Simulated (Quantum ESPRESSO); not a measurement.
# Li (Im-3m): a volume series of phonon spectra

Wanted: mode Grüneisen parameters of Li and a free-energy fit over volumes.

Calculated with Quantum ESPRESSO 7.5; DFT LDA, scalar-relativistic, plane waves, GBRV ultrasoft pseudopotentials.

### Step 1. Starting point

The structure is cubic, space group Im-3m (No. 229). The conventional cell has a = 3.509 Å, b = 3.509 Å, c = 3.509 Å, α = 90.00°, β = 90.00°, γ = 90.00°. Li has 8 Li at 3.04 Å nearest.

### Step 2. A first coarse run

A cheap single point shows whether the cell is a metal or an insulator and how far it is from rest; that sets the k-mesh and the occupations of what follows.

The input, probe.in:

```
 &control
    calculation='scf',
    prefix='x',
    outdir='./tmp',
    pseudo_dir='./pseudo',
    tprnfor=.true.,
    tstress=.true.,
    verbosity='high',
 /
 &system
    ibrav=0,
    nat=1,
    ntyp=1,
    ecutwfc=45.0,
    ecutrho=270.0,
    occupations='smearing',
    smearing='gaussian',
    degauss=0.01,
 /
 &electrons
    conv_thr=1.0d-07,
    mixing_beta=0.7,
    electron_maxstep=100,
 /
ATOMIC_SPECIES
 Li      6.9400  Li.upf
CELL_PARAMETERS angstrom
    -1.754650000    1.754650000    1.754650000
     1.754650000   -1.754650000    1.754650000
     1.754650000    1.754650000   -1.754650000
ATOMIC_POSITIONS crystal
 Li     0.000000000   0.000000000   0.000000000
K_POINTS automatic
 8 8 8 0 0 0
```

Started as:

```
$ OMP_NUM_THREADS=1 mpirun -n 8 pw.x -nk 8 -in probe.in > probe.out
```

Output:

```text
Program PWSCF v.7.5

     This program is part of the open-source Quantum ESPRESSO suite
     for quantum simulation of materials; please cite
         "P. Giannozzi et al., J. Phys.:Condens. Matter 21 395502 (2009);
         "P. Giannozzi et al., J. Phys.:Condens. Matter 29 465901 (2017);
         "P. Giannozzi et al., J. Chem. Phys. 152 154105 (2020);
     in publications or presentations arising from this work. More details at

     Message from routine setup:
     using ibrav=0 with symmetry is DISCOURAGED, use correct ibrav instead

     G-vector sticks info
     --------------------
     sticks:   dense  smooth     PW     G-vecs:    dense   smooth      PW
     Sum         661     451    173                10889     5979    1433

     Using Slab Decomposition

     bravais-lattice index     =            0
     lattice parameter (alat)  =       5.7431  a.u.
     unit-cell volume          =     145.8237 (a.u.)^3
     number of atoms/cell      =            1
     number of atomic types    =            1
     number of electrons       =         3.00
     number of Kohn-Sham states=            6
     kinetic-energy cutoff     =      45.0000  Ry
     charge density cutoff     =     270.0000  Ry
     scf convergence threshold =      1.0E-07
     mixing beta               =       0.7000
     number of iterations used =            8  plain     mixing
     Exchange-correlation=  SLA  PZ   NOGX NOGC
                           (   1   1   0   0   0   0   0)

     celldm(1)=   5.743148  celldm(2)=   0.000000  celldm(3)=   0.000000
     celldm(4)=   0.000000  celldm(5)=   0.000000  celldm(6)=   0.000000

     crystal axes: (cart. coord. in units of alat)
               a(1) = (  -0.577350   0.577350   0.577350 )
               a(2) = (   0.577350  -0.577350   0.577350 )
               a(3) = (   0.577350   0.577350  -0.577350 )

     reciprocal axes: (cart. coord. in units 2 pi/alat)
               b(1) = ( -0.000000  0.866025  0.866025 )
               b(2) = (  0.866025 -0.000000  0.866025 )
               b(3) = (  0.866025  0.866025  0.000000 )

     PseudoPot. # 1 for Li read from file:
     ./pseudo/Li.upf
     Pseudo is Ultrasoft, Zval =  3.0
     Using radial grid of  751 points,  5 beta functions with:
                l(1) =   0
                l(2) =   0
                l(3) =   0
                l(4) =   1
                l(5) =   1
     Q(r) pseudized with 10 coefficients,  rinner =    1.150   1.150   1.150

     atomic species   valence    mass     pseudopotential
     Li                3.00     6.94000     Li( 1.00)

     48 Sym. Ops., with inversion, found

                                    s                        frac. trans.

      isym =  1     identity

 cryst.   s( 1) = (     1          0          0      )
                  (     0          1          0      )
                  (     0          0          1      )

 cart.    s( 1) = (  1.0000000  0.0000000  0.0000000 )
                  (  0.0000000  1.0000000 -0.0000000 )
                  ( -0.0000000 -0.0000000  1.0000000 )

      isym =  2     180 deg rotation - cart. axis [0,0,1]

 cryst.   s( 2) = (     0          1          0      )
                  (     1          0          0      )
                  (    -1         -1         -1      )

 cart.    s( 2) = ( -1.0000000 -0.0000000  0.0000000 )
                  ( -0.0000000 -1.0000000 -0.0000000 )
                  (  0.0000000  0.0000000  1.0000000 )

      isym =  3     180 deg rotation - cart. axis [0,1,0]

 cryst.   s( 3) = (     0          0          1      )
                  (    -1         -1         -1      )
                  (     1          0          0      )

 cart.    s( 3) = ( -1.0000000  0.0000000 -0.0000000 )
                  ( -0.0000000  1.0000000  0.0000000 )
                  (  0.0000000 -0.0000000 -1.0000000 )

      isym =  4     180 deg rotation - cart. axis [1,0,0]

 cryst.   s( 4) = (    -1         -1         -1      )
                  (     0          0          1      )
                  (     0          1          0      )

 cart.    s( 4) = (  1.0000000 -0.0000000 -0.0000000 )
                  (  0.0000000 -1.0000000  0.0000000 )
                  ( -0.0000000  0.0000000 -1.0000000 )

      isym =  5     180 deg rotation - cart. axis [1,1,0]

 cryst.   s( 5) = (    -1          0          0      )
[...]
cart.    s( 5) = (  0.0000000  1.0000000 -0.0000000 )
[...]
isym =  6     180 deg rotation - cart. axis [1,-1,0]

 cryst.   s( 6) = (     0         -1          0      )
[...]
cart.    s( 6) = ( -0.0000000 -1.0000000 -0.0000000 )
[...]
isym =  7      90 deg rotation - cart. axis [0,0,-1]

 cryst.   s( 7) = (     1          1          1      )
[...]
cart.    s( 7) = ( -0.0000000  1.0000000  0.0000000 )
[...]
isym =  8      90 deg rotation - cart. axis [0,0,1]

 cryst.   s( 8) = (     0          0         -1      )
[...]
cart.    s( 8) = (  0.0000000 -1.0000000  0.0000000 )
[...]
isym =  9     180 deg rotation - cart. axis [1,0,1]

 cryst.   s( 9) = (    -1          0          0      )
[...]
cart.    s( 9) = (  0.0000000 -0.0000000  1.0000000 )
[...]
isym = 10     180 deg rotation - cart. axis [-1,0,1]

 cryst.   s(10) = (     0          0         -1      )
[...]
cart.    s(10) = (  0.0000000 -0.0000000 -1.0000000 )
[...]
isym = 11      90 deg rotation - cart. axis [0,1,0]

 cryst.   s(11) = (     1          1          1      )
[...]
cart.    s(11) = ( -0.0000000  0.0000000  1.0000000 )
[...]
isym = 12      90 deg rotation - cart. axis [0,-1,0]

 cryst.   s(12) = (     0         -1          0      )
[...]
cart.    s(12) = (  0.0000000  0.0000000 -1.0000000 )
[...]
isym = 13     180 deg rotation - cart. axis [0,1,1]

 cryst.   s(13) = (     1          1          1      )
[...]
cart.    s(13) = ( -1.0000000  0.0000000  0.0000000 )
[...]
isym = 14     180 deg rotation - cart. axis [0,1,-1]

 cryst.   s(14) = (    -1          0          0      )
[...]
cart.    s(14) = ( -1.0000000  0.0000000 -0.0000000 )
[...]
isym = 15      90 deg rotation - cart. axis [-1,0,0]

 cryst.   s(15) = (     0         -1          0      )
[...]
k = 0.3248 0.3248 0.0000 (   748 PWs)   bands (ev):

   -45.0925  -0.2865   5.5470  10.7218  12.1402  14.1486

     occupation numbers
     1.0000   1.0000   0.0000   0.0000   0.0000   0.0000

          k =-0.4330-0.4330 0.0000 (   746 PWs)   bands (ev):

   -45.0901   0.8755   3.7039  10.3750  11.8477  13.7696

     occupation numbers
     1.0000   0.0145   0.0000   0.0000   0.0000   0.0000

          k = 0.2165 0.1083 0.1083 (   740 PWs)   bands (ev):

   -45.1002  -1.9420  10.6504  11.1113  12.6709  16.6357

     occupation numbers
     1.0000   1.0000   0.0000   0.0000   0.0000   0.0000

          k = 0.3248 0.2165 0.1083 (   742 PWs)   bands (ev):

   -45.0943  -0.8073   7.1984   9.7415  11.5788  16.4519

     occupation numbers
     1.0000   1.0000   0.0000   0.0000   0.0000   0.0000

          k = 0.4330 0.3248 0.1083 (   746 PWs)   bands (ev):

   -45.0901   0.7247   4.3444   9.0840  10.9722  16.0468

     occupation numbers
     1.0000   0.2687   0.0000   0.0000   0.0000   0.0000

          k = 0.4330 0.2165 0.2165 (   744 PWs)   bands (ev):

[...]
occupation numbers
[...]
k = 0.5413 0.3248 0.2165 (   743 PWs)   bands (ev):

[...]
occupation numbers
[...]
k = 0.2165 0.2165 0.2165 (   724 PWs)   bands (ev):

[...]
occupation numbers
[...]
k = 0.3248 0.3248 0.2165 (   748 PWs)   bands (ev):

[...]
occupation numbers
[...]
k = 0.4330 0.4330 0.2165 (   748 PWs)   bands (ev):

[...]
occupation numbers
[...]
k = 0.0000 0.0000 0.2165 (   739 PWs)   bands (ev):

[...]
occupation numbers
[...]
k = 0.4330 0.3248 0.3248 (   744 PWs)   bands (ev):

[...]
occupation numbers
[...]
k = 0.0000-0.1083 0.3248 (   736 PWs)   bands (ev):

[...]
occupation numbers
[...]
k =-0.0000-0.2165 0.4330 (   749 PWs)   bands (ev):

[...]
k = 0.1083-0.1083 0.4330 (   740 PWs)   bands (ev):

[...]
k =-0.8660-0.3248-0.3248 (   748 PWs)   bands (ev):

[...]
k =-0.7578-0.2165-0.3248 (   742 PWs)   bands (ev):

[...]
k =-0.6495-0.2165-0.2165 (   745 PWs)   bands (ev):

[...]
k = 0.4330 0.4330 0.4330 (   736 PWs)   bands (ev):

[...]
occupation numbers
[...]
k = 0.0000 0.0000 0.4330 (   731 PWs)   bands (ev):

[...]
occupation numbers
[...]
k =-0.0000-0.1083 0.5413 (   748 PWs)   bands (ev):

[...]
occupation numbers
[...]
k =-0.8660-0.2165-0.2165 (   748 PWs)   bands (ev):

[...]
occupation numbers
[...]
k =-0.7578-0.1083-0.2165 (   751 PWs)   bands (ev):

[...]
occupation numbers
[...]
k =-0.0000-0.0000 0.6495 (   743 PWs)   bands (ev):

[...]
occupation numbers
     1.0000   0.0000   0.0000   0.0000   0.0000   0.0000

          k =-0.8660-0.1083-0.1083 (   740 PWs)   bands (ev):

   -45.0802   4.1459   5.1213   6.2054   9.4081  10.6413

     occupation numbers
     1.0000   0.0000   0.0000   0.0000   0.0000   0.0000

          k =-0.8660-0.8660-0.8660 (   736 PWs)   bands (ev):

   -45.0786   5.8419   5.8419   5.8419   8.1964  13.3244

     occupation numbers
     1.0000   0.0000   0.0000   0.0000   0.0000   0.0000

     the Fermi energy is     0.6654 ev

!    total energy              =     -14.29335441 Ry
     estimated scf accuracy    <          8.9E-09 Ry
     smearing contrib. (-TS)   =      -0.00065602 Ry
     internal energy E=F+TS    =     -14.29269839 Ry

     The total energy is F=E-TS. E is the sum of the following terms:
     one-electron contribution =      -9.85094724 Ry
     hartree contribution      =       3.66263583 Ry
     xc contribution           =      -3.16545482 Ry
     ewald contribution        =      -4.93893217 Ry

     convergence has been achieved in   6 iterations

     Forces acting on atoms (cartesian axes, Ry/au):

     atom    1 type  1   force =     0.00000000    0.00000000    0.00000000
     The non-local contrib.  to forces
     atom    1 type  1   force =    -0.00000000    0.00000000   -0.00000000
     The ionic contribution  to forces
     atom    1 type  1   force =    -0.00000000   -0.00000000   -0.00000000
     The local contribution  to forces
     atom    1 type  1   force =     0.00000000    0.00000000    0.00000000
     The core correction contribution to forces
     atom    1 type  1   force =     0.00000000    0.00000000    0.00000000
     The Hubbard contrib.    to forces
     atom    1 type  1   force =     0.00000000    0.00000000    0.00000000
     The SCF correction term to forces
     atom    1 type  1   force =     0.00000000    0.00000000    0.00000000

     Total force =     0.000000     Total SCF correction =     0.000000

     Computing stress (Cartesian axis) and pressure

          total   stress  (Ry/bohr**3)                   (kbar)     P=      -15.08
  -0.00010254   0.00000000   0.00000000          -15.08        0.00        0.00
   0.00000000  -0.00010254   0.00000000            0.00      -15.08        0.00
   0.00000000   0.00000000  -0.00010254            0.00        0.00      -15.08

     kinetic stress (kbar)   2159.06     -0.00     -0.00
                               -0.00   2159.06     -0.00
                               -0.00     -0.00   2159.06

     local   stress (kbar)    101.77     -0.00     -0.00
                               -0.00    101.77     -0.00
                               -0.00     -0.00    101.77

     nonloc. stress (kbar)   -850.81     -0.00     -0.00
                               -0.00   -850.81     -0.00
                               -0.00     -0.00   -850.81

     hartree stress (kbar)   1231.61      0.00      0.00
                                0.00   1231.61      0.00
                                0.00      0.00   1231.61

     exc-cor stress (kbar)   -995.93      0.00      0.00
                                0.00   -995.93      0.00
                                0.00      0.00   -995.93

     corecor stress (kbar)      0.00      0.00      0.00
                                0.00      0.00      0.00
                                0.00      0.00      0.00

     ewald   stress (kbar)  -1660.78     -0.00      0.00
                               -0.00  -1660.78      0.00
                                0.00      0.00  -1660.78

     hubbard stress (kbar)      0.00      0.00      0.00
                                0.00      0.00      0.00
                                0.00      0.00      0.00

     DFT-D   stress (kbar)      0.00      0.00      0.00
[...]
XDM     stress (kbar)      0.00      0.00      0.00
[...]
dft-nl  stress (kbar)      0.00      0.00      0.00
                                0.00      0.00      0.00
                                0.00      0.00      0.00

     TS-vdW  stress (kbar)      0.00      0.00      0.00
                                0.00      0.00      0.00
                                0.00      0.00      0.00

     MDB     stress (kbar)      0.00      0.00      0.00
                                0.00      0.00      0.00
                                0.00      0.00      0.00

     3D-RISM stress (kbar)      0.00      0.00      0.00
                                0.00      0.00      0.00
                                0.00      0.00      0.00

     Writing all to output data dir ./tmp/x.save/ :
     XML data file, charge density, pseudopotentials, collected wavefunctions

   JOB DONE.
```

Wall time 0.91 s (8 MPI ranks of Arm Neoverse V2, shared host); 6.2 s of CPU time.

Numbers from this step:

* volume per atom: 21.61 Å³
* pressure: -1.508 GPa
* gap on the k-mesh: 0 eV

The start is under -1.5 GPa at this level and looks like a metal on this mesh.

(Part 1 of 6 ends here.)

[Logs are printed without paths, hosts, clocks, repeated set-up lines and the standing remarks that a program may print on its own settings, such as how far it seeks lower states.]

[Hosts, paths, dates, database ids (printed as entryN), source tags and the programs' standing remarks are cut or masked in the printed files.]

[A step with changed settings may run another functional than the one named; its input shows which.]

[Of the runs on displaced cells, only some may be shown.]
